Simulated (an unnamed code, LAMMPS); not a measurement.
# Glassy CaAl2Si6O16 (125 atoms): from LDA to hybrid functionals, part 3 of 4

Wanted: a ladder of functionals for glassy CaAl2Si6O16 (125 atoms) at one geometry.

unnamed code; Kohn-Sham DFT, PBE, PAW (set soft_2), plane waves.

The cell: 10 Al, 5 Ca, 80 O and 30 Si. The quench rate of 10 K/ps is orders of magnitude faster than experiment. The starting topology of bonds comes from the classical model. The Brillouin zone is sampled at Γ only, in a cell whose shortest periodic width is 12 Å.

So far. Step 6 (Functional LDA): Forces differ from the reference by 153 meV/Å r.m.s., 13 % of their size; the pressure by -7.5 GPa and the gap by -0.17 eV. Step 7 (Functional PBE0): Forces differ from the reference by 163 meV/Å r.m.s., 13 % of their size; the pressure by -4.9 GPa and the gap by +2.4 eV.

## Step 8: Functional PBEsol

PBEsol restores the gradient expansion of exchange for slowly varying densities and usually gives shorter bonds in solids than PBE.

This step: Kohn-Sham DFT, PBEsol, PAW (set soft_2), plane waves (unnamed code).

The input, input.yaml:

```yaml
crystal:
  lattice:
    - [11.75268, 0.0, 0.0]
    - [0.0, 11.75268, 0.0]
    - [0.0, 0.0, 11.75268]
  atoms:
    [... the 125 atom lines of step 3 ...]
kpoints:
  mp_grid: { grid: [1, 1, 1] }
hamiltonian:
  xc: pbesol
scf:
  occupations: { method: fixed }
output:
  forces: true
  stress: true
  populations: true
  dos:
    method: { smearing: { sigma: 0.08 } }
    de: 0.1
    projected: { site_lists: { Al: [Al], Ca: [Ca], O: [O], Si: [Si] } }
  eigenvalues: true
```

Command:

```console
$ dft run input.yaml --threads 6 --pin off --max-ram 102400MiB --backend cuda --events-out ev --progress --plain --runs-dir out
```

Numbers of over 12 decimals in the logs are rounded to 6 here.

What it wrote:

```text
[...]
GPU FFT provider: cuFFT
GPU libraries: cuBLAS 13.8.2, cuFFT 12.4.0, cuSOLVER 12.3.4
Crystal: 125 atoms, lattice volume = 1623.345 Å³
Basis set: ecut = 420 eV, 31559 PW (Γ), exchange–correlation on 160×160×160 points (8 copies of the dense FFT grid, shifted against one another)
Bands: 465, of which v1, the nominal top of the filled ones, is band 340 counted from 1 (339 counted from 0)
Symmetry: 1 space group operations
[...]
k-points: 1
[...]
GPU buffer pool allocated for 512000 grid points (all kernels)
[...]
SCF iter   1: F=—  HF=-77867.406447 eV  |F-HF|=—  |Δ(HF+E_count)|=         —  Δρ=1.21e-2  dr2=1.88e0  ethr=1.77e-3  ⟨swp⟩=6.0  Hψ=1829  notcnv=0  defer=123
[...]
SCF iter   9: F=—  HF=-77866.884097 eV  |F-HF|=—  |Δ(HF+E_count)|=   1.14e-6  Δρ=4.72e-6  dr2=3.23e-7  ethr=1.79e-10  ⟨swp⟩=2.0  Hψ=625  notcnv=0  defer=122
SCF iter  10: F=-77866.884098 eV  HF=-77866.884097 eV  |F-HF|=4.20e-8  |Δ(HF+E_count)|=   1.61e-7  Δρ=1.08e-6  dr2=2.74e-8  ethr=1.47e-11  ⟨swp⟩=19.0  Hψ=3597  notcnv=0
SCF 1 converged in 10 iterations: F = -77866.884098 eV  dr2 = 2.74e-8
[...]
SCF converged after 10 iterations
Free energy (F): -77866.884098 eV
[...]
Internal energy: -77866.884098 eV  (E = F + TS)
E sigma→0 (E₀):  -77866.884098 eV
Fermi energy:    4.329487 eV
[...]
Σ components = -77866.884098   (vs F -77866.884098, Δ=0.00e0)
--- Forces (eV/Å), atoms counted from 1 ---
  atom   1  Al     2.91943820    -1.55399526    -1.08185246
  atom   2  Al    -1.02343524    -1.41559718    -1.71356063
  atom   3  Al    -0.53734559     0.95331965     0.60065369
  atom   4  Al     0.27987346    -0.88366228     0.34440727
[...]
atom 125  Si    -0.62794896     0.58279022     1.08654741
  max |Σ_I F_I| component: 5.73e-5 eV/Å
--- Stress (GPa, compression-positive) ---
        2.873557       0.785742       0.839996
        0.785738       6.889385       0.290358
        0.839996       0.290356       3.366927
  P = ⅓ Tr σ = 4.3766 GPa (43.766 kbar)
--- Band table (eV) ---
[...]
--- Löwdin populations: 125 sites ---
  site symbol       q [e]
     0     Al      1.6863
     1     Al      1.6686
     2     Al      1.8151
[...]
124     Si      2.2801
  spilling = 0.012953 (of n_electrons = 680.000000)
```

It took 4 s on 1 × NVIDIA H100 80GB HBM3 with 6 threads of AMD EPYC 7R13 (Zen 3), shared host; peak memory 1.2 GiB.

That memory is the host's; the program planned up to 4.8 GiB on the GPU.

Forces differ from the reference by 50 meV/Å r.m.s., 4.1 % of their size; the pressure by -3.0 GPa and the gap by -0.077 eV.

## Step 9: Functional B3LYP

B3LYP mixes in a fifth of exact exchange at all ranges, with LYP correlation.

This step: Kohn-Sham DFT, B3LYP, PAW (set soft_2), plane waves (unnamed code).

Changes to input.yaml since step 8:

```diff
@@ -10,3 +10,3 @@
 hamiltonian:
-  xc: pbesol
+  xc: b3lyp
 scf:
```

What it wrote:

```text
[...]
GPU FFT provider: cuFFT
GPU libraries: cuBLAS 13.8.2, cuFFT 12.4.0, cuSOLVER 12.3.4
Crystal: 125 atoms, lattice volume = 1623.345 Å³
Basis set: ecut = 420 eV, 31559 PW (Γ), exchange–correlation on 160×160×160 points (8 copies of the dense FFT grid, shifted against one another)
Bands: 465, of which v1, the nominal top of the filled ones, is band 340 counted from 1 (339 counted from 0)
Symmetry: 1 space group operations
[...]
k-points: 1
[...]
GPU buffer pool allocated for 512000 grid points (all kernels)
[...]
SCF iter   1: F=—  HF=-79390.651591 eV  |F-HF|=—  |Δ(HF+E_count)|=         —  Δρ=1.40e-2  dr2=1.99e0  ethr=1.77e-3  ⟨swp⟩=10.0  Hψ=3400  notcnv=0  reapply=1
[...]
SCF iter   4: F=—  HF=-79390.070590 eV  |F-HF|=—  |Δ(HF+E_count)|=   1.84e-3  Δρ=7.07e-4  dr2=4.82e-3  ethr=1.79e-6  ⟨swp⟩=4.0  Hψ=1209  notcnv=0
SCF iter   5: F=-79390.070495 eV  HF=-79390.070615 eV  |F-HF|=1.20e-4  |Δ(HF+E_count)|=   2.51e-5  Δρ=1.53e-4  dr2=2.76e-4  ethr=7.09e-7  ⟨swp⟩=4.0  Hψ=1204  notcnv=0
SCF 1 stopped early in 5 iterations: F = -79390.070495 eV  dr2 = 2.76e-4
[...]
GPU FFT provider: cuFFT
GPU libraries: cuBLAS 13.8.2, cuFFT 12.4.0, cuSOLVER 12.3.4
[...]
GPU buffer pool allocated for 512000 grid points (all kernels)
[...]
Frozen-core exchange: fock
SCF iter   1: F=—  HF=-79445.275360 eV  |F-HF|=—  |Δ(HF+E_count)|=         —  Δρ=5.49e-3  dr2=4.87e-1  ethr=4.06e-7  ⟨swp⟩=11.0  Hψ=3396  notcnv=0  reapply=1
[...]
SCF iter   6: F=—  HF=-79445.242412 eV  |F-HF|=—  |Δ(HF+E_count)|=   1.47e-3  Δρ=1.23e-4  dr2=2.27e-4  ethr=3.01e-8  ⟨swp⟩=6.0  Hψ=1636  notcnv=0
SCF iter   7: F=-79445.242343 eV  HF=-79445.242350 eV  |F-HF|=6.41e-6  |Δ(HF+E_count)|=   6.27e-5  Δρ=2.36e-5  dr2=1.48e-5  ethr=3.01e-8  ⟨swp⟩=3.0  Hψ=1118  notcnv=0
SCF 2 stopped early in 7 iterations: F = -79445.242343 eV  dr2 = 1.48e-5
[...]
hybrid outer 1: dexx = +1.619e-1 eV, tail = 1.38e-4 eV
GPU FFT provider: cuFFT
GPU libraries: cuBLAS 13.8.2, cuFFT 12.4.0, cuSOLVER 12.3.4
GPU buffer pool allocated for 512000 grid points (all kernels)
[...]
Frozen-core exchange: fock
SCF iter   1: F=—  HF=-79445.241088 eV  |F-HF|=—  |Δ(HF+E_count)|=         —  Δρ=4.21e-5  dr2=2.15e-5  ethr=1.02e-7  ⟨swp⟩=7.0  Hψ=1262  notcnv=0
[...]
SCF iter   5: F=-79445.241083 eV  HF=-79445.241083 eV  |F-HF|=4.51e-10  |Δ(HF+E_count)|=   9.15e-9  Δρ=3.89e-7  dr2=2.53e-9  ethr=9.14e-12 (applied; sched 4.02e-12)  ⟨swp⟩=3.0  Hψ=1044  notcnv=0
SCF 3 converged in 5 iterations: F = -79445.241083 eV  dr2 = 2.53e-9
[...]
Free energy (F): -79445.241083 eV
Frozen-core exchange: fock
[...]
Internal energy: -79445.241083 eV  (E = F + TS)
E sigma→0 (E₀):  -79445.241083 eV
Fermi energy:    3.223581 eV
[...]
Σ components = -79445.241083   (vs F -79445.241083, Δ=-1.46e-11)
--- Forces (eV/Å), atoms counted from 1 ---
  atom   1  Al     2.94348742    -1.54965828    -1.07691875
  atom   2  Al    -1.16173335    -1.51728243    -1.58110441
  atom   3  Al    -0.59003737     1.07935742     0.68508935
  atom   4  Al     0.29000986    -0.79227539     0.22698795
[...]
atom 125  Si    -0.59798582     0.56527289     1.15123933
  max |Σ_I F_I| component: 2.76e-4 eV/Å
--- Stress (GPa, compression-positive) ---
        2.541186       0.827530       0.921567
        0.827540       6.878390       0.283671
        0.921563       0.283676       3.318316
  P = ⅓ Tr σ = 4.2460 GPa (42.460 kbar)
--- Band table (eV) ---
[...]
--- Löwdin populations: 125 sites ---
  site symbol       q [e]
     0     Al      1.6066
     1     Al      1.5829
     2     Al      1.7230
[...]
124     Si      2.1870
  spilling = 0.012438 (of n_electrons = 680.000000)
```

Wall time 58 s (1 × NVIDIA H100 80GB HBM3 with 6 threads); peak memory 5 GiB.

That memory is the host's; the program planned up to 5.4 GiB on the GPU.

Forces differ from the reference by 150 meV/Å r.m.s., 12 % of their size; the pressure by -3.1 GPa and the gap by +2.0 eV.

## Step 10: Another try, on a changed input

The input is spoilt on purpose; the run shows how that looks.

This step: Kohn-Sham DFT, PBE, PAW (set soft_2), localised support functions (low) (unnamed code).

input.yaml, the sections that differ from step 9:

```yaml
hamiltonian:
  xc: pbe
scf:
  occupations: { method: tetrahedron }
  eigensolver: { kind: { support_functions: { accuracy: low } } }
  max_iter: 50
output:
  forces: true
# crystal, kpoints: as in step 9
```

What it wrote:

```text
Error: scf.eigensolver.kind.support_functions with scf.occupations.method: tetrahedron|tetrahedron_uncorrected — tetrahedra are not implemented on support functions; set another scf.occupations.method, or use scf.eigensolver.kind: auto
```

Run time: 0.05 s. Hardware: 6 threads; peak memory 0.044 GiB.

The run ended with an error.

The program's message: “Error: scf.eigensolver.kind.support_functions with scf.occupations.method: tetrahedron|tetrahedron_uncorrected — tetrahedra are not implemented on support functions; set another scf.occupations.method …”

The fault in the input: tetrahedra on support functions (support_functions.accuracy = "low" and scf.occupations.method = "tetrahedron"). The fix is to go back to the occupations of the reference.

## Step 11: All settings compared

Differences are against the plane-wave reference (Kohn-Sham DFT, PBE, PAW (set soft_2), plane waves), whose r.m.s. force component is 1.22 eV/Å. Times are for 1 × NVIDIA H100 80GB HBM3 with 6 threads of AMD EPYC 7R13 (Zen 3), shared host. The reference's time includes grids, which some other runs skip.

```
                       run  Δ force, r.m.s. (meV/Å)  share of r.m.s. force (%)  Δ pressure (GPa)  Δ gap (eV)  cycles   time  host memory (GiB)  planned on the GPU (GiB)
                 reference                        -                          -                 -           -       9  3.8 s                1.2                       4.8
          functional HSE06                      160                       13.1             -4.83        1.64      16   47 s                5.0                       5.4
functional r2SCAN (500 eV)                      125                       10.3             -4.86       0.566      10  5.4 s                1.5                       5.7
            functional LDA                      153                       12.5             -7.45      -0.169      10    3 s                1.2                       4.9
           functional PBE0                      163                       13.3             -4.94        2.41      17   55 s                5.0                       5.4
         functional PBEsol                     49.9                       4.09             -3.01     -0.0773      10    4 s                1.2                       4.8
          functional B3LYP                      150                       12.3             -3.14        1.97      17   58 s                5.0                       5.4
```

## Step 12: What the reference run shows

The comparisons rest on this run, so its electronic structure is set out here.

Neighbours are counted within 2.12 Å (O-Si), 2.43 Å (O-Al), 3.08 Å (O-Ca).

Length of the force by element and coordination:

```
element  coordination  atoms  mean length of the force (eV/Å)  spread  least   most
     Al           all     10                             2.25   0.857  0.981   3.50
     Al             4      9                             2.34   0.859  0.981   3.50
     Al             5      1                             1.45       0   1.45   1.45
     Ca           all      5                             1.01   0.308  0.652   1.42
     Ca             6      3                             1.20   0.253  0.843   1.42
     Ca             7      1                            0.789       0  0.789  0.789
     Ca             8      1                            0.652       0  0.652  0.652
      O           all     80                             1.72   0.867  0.495   4.71
      O             2     49                             1.66   0.920  0.579   4.71
      O             3     28                             1.91   0.733  0.689   3.77
      O             4      3                            0.875   0.282  0.495   1.17
     Si           all     30                             2.33    1.09  0.419   5.77
```

Löwdin charges by element and coordination (they lack the spilled electrons, 0.069 e an atom on average):

```
element  coordination  atoms  mean charge (e)  spread   least    most
     Al           all     10             1.34  0.0456    1.21    1.38
     Al             4      9             1.34  0.0469    1.21    1.38
     Al             5      1             1.37       0    1.37    1.37
     Ca           all      5             1.81  0.0106    1.79    1.83
     Ca             6      3             1.81  0.0024    1.81    1.82
     Ca             7      1             1.83       0    1.83    1.83
     Ca             8      1             1.79       0    1.79    1.79
      O           all     80           -0.836  0.0562   -1.04  -0.762
      O             2     49           -0.821  0.0498  -0.991  -0.764
      O             3     28           -0.857  0.0605   -1.04  -0.762
      O             4      3           -0.869   0.025  -0.903  -0.845
     Si           all     30             1.77  0.0313    1.69    1.83
```

States in the cell by windows of 1 eV, zero at the Fermi level; the larger projections on atomic orbitals stand beside the total:

```
from (eV)  to (eV)  total   O p  Si p   O s
      -18      -17   27.8   0.3   2.8  21.8
      -17      -16   10.3   0.2   1.1   8.2
      -16      -15    2.0   0.0   0.3   1.6
      -15      -12    0.0   0.0   0.0   0.0
      -12      -11    3.0   2.0   0.1   0.1
      -11      -10    9.8   6.6   0.5   0.4
      -10       -9   13.8   9.7   1.1   0.6
       -9       -8   20.8  15.0   2.2   0.8
       -8       -7   33.9  25.7   5.1   0.5
       -7       -6   34.6  26.9   4.3   0.7
       -6       -5   49.4  40.3   4.5   1.4
       -5       -4   70.7  61.4   4.0   1.8
       -4       -3   78.6  71.6   2.5   1.4
       -3       -2   77.2  72.4   1.6   0.8
       -2       -1   59.9  57.0   0.8   0.4
       -1        0   26.7  25.4   0.5   0.1
        0        1    1.6   1.5   0.0   0.0
        1        3    0.0   0.0   0.0   0.0
        3        4    2.0   0.0   0.1   0.5
        4        5   18.2   0.8   1.5   1.1
```

The curve was stored every 0.100 eV, coarse against its broadening of 0.08 eV, so these counts are rough.

With fixed occupations the program's Fermi level is the highest filled level; weight inside the gap is the broadening of levels at its edges.

Between -26 and -18 eV lie 150 more states.

The levels nearest the highest filled one (over half full), pooled over k-points and spins:

```
level less the highest filled one (eV)  occupation
                                -0.477           2
                                -0.431           2
                                -0.307           2
                                -0.245           2
                                -0.114           2
                                     0           2
                                  3.45           0
                                  4.14           0
                                  4.33           0
                                  4.52           0
                                  4.61           0
                                  4.68           0
```

Electrostatic potential energy in the bc plane at fractional x = 0.400, with atoms of Ca and O and Si within 0.2 Å of it. With pseudopotentials it is smooth inside the atoms' cores, unlike the true potential.

Ten even steps from '0' (-42 eV) to '9' (11 eV), each cell a mean:
```
999999888999998301689998877889999
999998777899999867889988632368899
999987667899999999999987300047899
999998777899999999999987400157899
899999889999999999999998765678898
888999999988889999988899888888888
888999999864358998766788888888888
889999999730027645522552257667788
999999999852147423533530023002689
999999999987788877877875451001589
999999999999999999999999874114789
999998999999999999999999988778899
999722588999999999999999999999999
999610389998899888523799999999999
999965799997787666302699999999999
999999999999986565667899999999999
999999999999987666899999999999999
999999999999997568999999999999999
999999999999972038999999999999999
889999999999862148999999999998877
742478889887422589999999999877766
610168886445000279999999998312577
864588986345201468999999998201688
999999999888766312799999998767999
```
Columns run along b (11.8 Å; values clipped at the 3rd and 97th percentile), rows up along c (11.8 Å). Atoms in or near the plane, at fractional coordinates: Ca at (0.79, 0.88), O at (0.86, 0.07), O at (0.72, 0.65), O at (0.15, 0.44), O at (0.50, 0.99), O at (0.07, 0.10), O at (0.46, 0.21), Si at (0.41, 0.09), Si at (0.84, 0.60).

Valence density in the bc plane at fractional x = 0.400, with atoms of Ca and O and Si within 0.2 Å of it. It is the smooth field of the valence electrons, not physical close to the nuclei.

Ten steps, logarithmic in the rise over the least value, from '0' (0.0 e/Å³) to '9' (6.7 e/Å³), each cell a mean:
```
000011112221125899631111123332100
000012222110013566421112477641000
000123433221111122111113799962000
001123433333321001122112689852000
011122222344421001222111355531111
111111111234431111222211111123332
210000001234333344332344432234543
100000012343335677543578874334543
000000012333335788643579985334432
000000122332223565432357764223321
000011122221111222211123333333321
001345432111100001111100112333210
013689752222221112444310001232210
013799853345542224788631000111100
012467532346653235898631000000000
001223211134442124566421000001111
100011100011223332332211100012332
100011100001246764211123210012443
111111110001368985211233321012332
344432111112368985200123221122222
578853223444346653100011123455433
689964346776422332100000125798644
467753246876434565310000125899643
233321134554335798631000123576421
```
Columns run along b (11.8 Å), rows up along c (11.8 Å). Atoms in or near the plane, at fractional coordinates: Ca at (0.79, 0.88), O at (0.86, 0.07), O at (0.72, 0.65), O at (0.15, 0.44), O at (0.50, 0.99), O at (0.07, 0.10), O at (0.46, 0.21), Si at (0.41, 0.09), Si at (0.84, 0.60).

Mean Löwdin charges: Al +1.34, Ca +1.81, O -0.84, Si +1.77 e (they miss 1.3 % of the electrons, so they add up to more than the cell's charge).

(Part 3 of 4 ends here.)

[Logs are printed without paths, hosts, clocks, repeated set-up lines and the standing remarks that a program may print on its own settings, such as how far it seeks lower states.]

[Hosts, paths, dates, database ids (printed as entryN), source tags and the programs' standing remarks are cut or masked in the printed files.]
